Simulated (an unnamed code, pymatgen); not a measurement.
**Na6GeSb: diffraction from a script**

Wanted: positions, intensities and indices of the lines of Na6GeSb. The structure is made up (other elements in a known structure type) and was relaxed with DFT (PBE) in that symmetry; it need not be stable.

Library: pymatgen 2026.9.24; kinematic powder X-ray diffraction, neutral independent atoms without anomalous dispersion, Lorentz-polarisation factor of an unpolarised beam without monochromator. For the neutron runs: kinematic powder neutron diffraction, constant wavelength, bound coherent scattering lengths of natural elements, Lorentz factor 1/(sin² θ cos θ), nuclear scattering alone.

## Run 1: Cu Kα (mean) X-rays, λ = 1.54184 Å

File run.py:

```python
from pymatgen.analysis.diffraction.xrd import XRDCalculator
from pymatgen.core import Lattice, Structure

s = Structure.from_spacegroup(
    "P-6m2", Lattice.hexagonal(5.28799, 9.58465),
    ["Sb", "Ge", "Na", "Na", "Na", "Na"],
    [[0, 0, 0.5],
     [2/3, 1/3, 0],
     [2/3, 1/3, 0.32888],
     [0, 0, 0.17044],
     [1/3, 2/3, 0.5],
     [1/3, 2/3, 0]], tol=1e-3)
print(s.composition.formula, "|", len(s), "sites | density %.3f g/cm^3" % s.density)
calc = XRDCalculator(wavelength="CuKa", debye_waller_factors={"Sb": 0.92, "Ge": 0.9, "Na": 1.14})
pat = calc.get_pattern(s, two_theta_range=(0, 50))
print("2theta      d       I   hkl x multiplicity")
for tt, d, i, hkls in zip(pat.x, pat.d_hkls, pat.y, pat.hkls):
    if i >= 1:
        print("%7.3f %7.4f %7.2f  " % (tt, d, i) + " ".join("(" + " ".join(map(str, h["hkl"])) + ")x%d" % h["multiplicity"] for h in hkls))
```

```console
$ python run.py
```

```text
Na6 Ge1 Sb1 | 8 sites | density 2.378 g/cm^3
2theta      d       I   hkl x multiplicity
  9.227  9.5847   11.89  (0 0 0 1)x2
 18.514  4.7923   46.17  (0 0 0 2)x2
 19.383  4.5795   37.66  (1 0 -1 0)x6
 21.505  4.1321   89.81  (1 0 -1 1)x12
 26.929  3.3109    6.06  (1 0 -1 2)x12
 33.904  2.6440   92.57  (2 -1 -1 0)x6
 34.221  2.6202  100.00  (1 0 -1 3)x12
 35.211  2.5488    2.88  (2 -1 -1 1)x12
 37.535  2.3962    8.24  (0 0 0 4)x2
 38.903  2.3150   38.95  (2 -1 -1 2)x12
 39.350  2.2898    5.70  (2 0 -2 0)x6
 40.505  2.2271   16.33  (2 0 -2 1)x12
 42.583  2.1231    1.95  (1 0 -1 4)x12
 43.818  2.0660    1.59  (2 0 -2 2)x12
 44.478  2.0369    1.44  (2 -1 -1 3)x12
 48.940  1.8611   32.82  (2 0 -2 3)x12
```

It took 1.6 s on 4 threads of Arm Neoverse V1 (shared host), peak memory 0.17 GiB.

16 lines are printed; the strongest is 103 at 34.22° (d = 2.620 Å).

## Run 2: neutrons of λ = 1.909 Å

File sample.cif:

```cif
data_sample
_cell_length_a 5.28799
_cell_length_b 5.28799
_cell_length_c 9.58465
_cell_angle_alpha 90.0000
_cell_angle_beta 90.0000
_cell_angle_gamma 120.0000
_space_group_name_H-M_alt 'P-6m2'
_space_group_IT_number 187
loop_
_space_group_symop_operation_xyz
  'x,y,z'
  '-x+y,-x,-z'
  '-y,x-y,z'
  'x,y,-z'
  '-x+y,-x,z'
  '-y,x-y,-z'
  '-y,-x,-z'
  'x,x-y,z'
  '-x+y,y,-z'
  '-y,-x,z'
  'x,x-y,-z'
  '-x+y,y,z'
loop_
_atom_site_label
_atom_site_type_symbol
_atom_site_fract_x
_atom_site_fract_y
_atom_site_fract_z
_atom_site_occupancy
  Sb1 Sb 0.000000 0.000000 0.500000 1
  Ge1 Ge 0.666667 0.333333 0.000000 1
  Na1 Na 0.666667 0.333333 0.32888 1
  Na2 Na 0.000000 0.000000 0.17044 1
  Na3 Na 0.333333 0.666667 0.500000 1
  Na4 Na 0.333333 0.666667 0.000000 1
```

run.py:

```python
from pymatgen.analysis.diffraction.neutron import NDCalculator
from pymatgen.core import Structure

s = Structure.from_file("sample.cif")
print(s.composition.formula, "|", len(s), "sites | density %.3f g/cm^3" % s.density)
calc = NDCalculator(wavelength=1.909)
pat = calc.get_pattern(s, two_theta_range=(5, 80))
print("2theta      d       I   hkl x multiplicity")
for tt, d, i, hkls in zip(pat.x, pat.d_hkls, pat.y, pat.hkls):
    if i >= 1:
        print("%7.3f %7.4f %7.2f  " % (tt, d, i) + " ".join("(" + " ".join(map(str, h["hkl"])) + ")x%d" % h["multiplicity"] for h in hkls))
```

```console
$ python run.py
```

```text
Na6 Ge1 Sb1 | 8 sites | density 2.378 g/cm^3
2theta      d       I   hkl x multiplicity
 11.431  9.5847    2.27  (0 0 0 1)x2
 22.977  4.7923   14.20  (0 0 0 2)x2
 24.060  4.5795   11.88  (1 0 -1 0)x6
 26.711  4.1321   13.59  (1 0 -1 1)x12
 33.511  3.3109    5.73  (1 0 -1 2)x12
 42.324  2.6440  100.00  (2 -1 -1 0)x6
 42.726  2.6202   93.37  (1 0 -1 3)x12
 43.986  2.5488    1.03  (2 -1 -1 1)x12
 46.950  2.3962    5.02  (0 0 0 4)x2
 48.699  2.3150   21.38  (2 -1 -1 2)x12
 49.272  2.2898    3.19  (2 0 -2 0)x6
 50.756  2.2271    4.25  (2 0 -2 1)x12
 53.433  2.1231    1.79  (1 0 -1 4)x12
 55.032  2.0660    2.41  (2 0 -2 2)x12
 61.709  1.8611   51.10  (2 0 -2 3)x12
 65.040  1.7755   17.99  (2 -1 -1 4)x12
 65.339  1.7683    1.56  (1 0 -1 5)x12
 66.933  1.7309    3.98  (3 -1 -2 0)x12
 68.162  1.7033    5.43  (3 -1 -2 1)x24
 70.421  1.6554    1.19  (2 0 -2 4)x12
 71.792  1.6280    3.28  (3 -1 -2 2)x24
 73.385  1.5974   14.01  (0 0 0 6)x2
 77.406  1.5265   39.83  (3 0 -3 0)x6
 77.684  1.5219   75.33  (3 -1 -2 3)x24
 78.518  1.5083    3.17  (1 0 -1 6)x12
```

Time and hardware: 1.6 s on 4 threads of Arm Neoverse V1, on a shared host, peak memory 0.17 GiB.

25 lines are printed; the strongest is 110 at 42.32° (d = 2.644 Å).

## Run 3: Cu Kα (mean) X-rays, λ = 1.54184 Å

File run.py:

```python
from pymatgen.analysis.diffraction.xrd import XRDCalculator
from pymatgen.core import Lattice, Structure

s = Structure.from_spacegroup(
    "P-6m2", Lattice.hexagonal(5.28799, 9.58465),
    ["Sb", "Ge", "Na", "Na", "Na", "Na"],
    [[0, 0, 0.5],
     [2/3, 1/3, 0],
     [2/3, 1/3, 0.32888],
     [0, 0, 0.17044],
     [1/3, 2/3, 0.5],
     [1/3, 2/3, 0]], tol=1e-3)
print(s.composition.formula, "|", len(s), "sites | density %.3f g/cm^3" % s.density)
calc = XRDCalculator(wavelength="CuKa")
pat = calc.get_pattern(s, two_theta_range=(5, 55))
print("2theta      d       I   hkl x multiplicity")
for tt, d, i, hkls in zip(pat.x, pat.d_hkls, pat.y, pat.hkls):
    if i >= 0.5:
        print("%7.3f %7.4f %7.2f  " % (tt, d, i) + " ".join("(" + " ".join(map(str, h["hkl"])) + ")x%d" % h["multiplicity"] for h in hkls))
```

```console
$ python run.py
```

```text
Na6 Ge1 Sb1 | 8 sites | density 2.378 g/cm^3
2theta      d       I   hkl x multiplicity
  9.227  9.5847   11.13  (0 0 0 1)x2
 18.514  4.7923   43.82  (0 0 0 2)x2
 19.383  4.5795   35.82  (1 0 -1 0)x6
 21.505  4.1321   85.66  (1 0 -1 1)x12
 26.929  3.3109    5.84  (1 0 -1 2)x12
 27.926  3.1949    0.90  (0 0 0 3)x2
 33.904  2.6440   92.59  (2 -1 -1 0)x6
 34.221  2.6202  100.00  (1 0 -1 3)x12
 35.211  2.5488    2.89  (2 -1 -1 1)x12
 37.535  2.3962    8.31  (0 0 0 4)x2
 38.903  2.3150   39.45  (2 -1 -1 2)x12
 39.350  2.2898    5.79  (2 0 -2 0)x6
 40.505  2.2271   16.55  (2 0 -2 1)x12
 42.583  2.1231    1.97  (1 0 -1 4)x12
 43.818  2.0660    1.61  (2 0 -2 2)x12
 44.478  2.0369    1.50  (2 -1 -1 3)x12
 48.940  1.8611   35.21  (2 0 -2 3)x12
 51.468  1.7755   19.76  (2 -1 -1 4)x12
 51.695  1.7683    6.92  (1 0 -1 5)x12
 52.896  1.7309    4.83  (3 -1 -2 0)x12
 53.820  1.7033   14.47  (3 -1 -2 1)x24
```

It took 1.6 s on 4 threads of Arm Neoverse V1, on a shared host, peak memory 0.17 GiB.

21 lines are printed; the strongest is 103 at 34.22° (d = 2.620 Å).

**Reading.** The cell of run 1 is hexagonal, P-6m2. In the true structure no condition holds for general hkl: the lattice is primitive. The space group sets no further condition on zones or rows. Absences alone leave P3, P-3, P312, P321, P3m1, P31m, P-31m, P-3m1, P6, P-6, P6/m, P622, P6mm, P-6m2, P-62m and P6/mmm; intensities must choose among them. pymatgen writes hexagonal indices with four numbers and prints one member of each family of equal d, which need not be the member that the centring allows; its multiplicities count absent members too.

[Logs are printed without paths, hosts, clocks, repeated set-up lines and the standing remarks that a program may print on its own settings, such as how far it seeks lower states.]

[A formula made up here can match a known compound.]
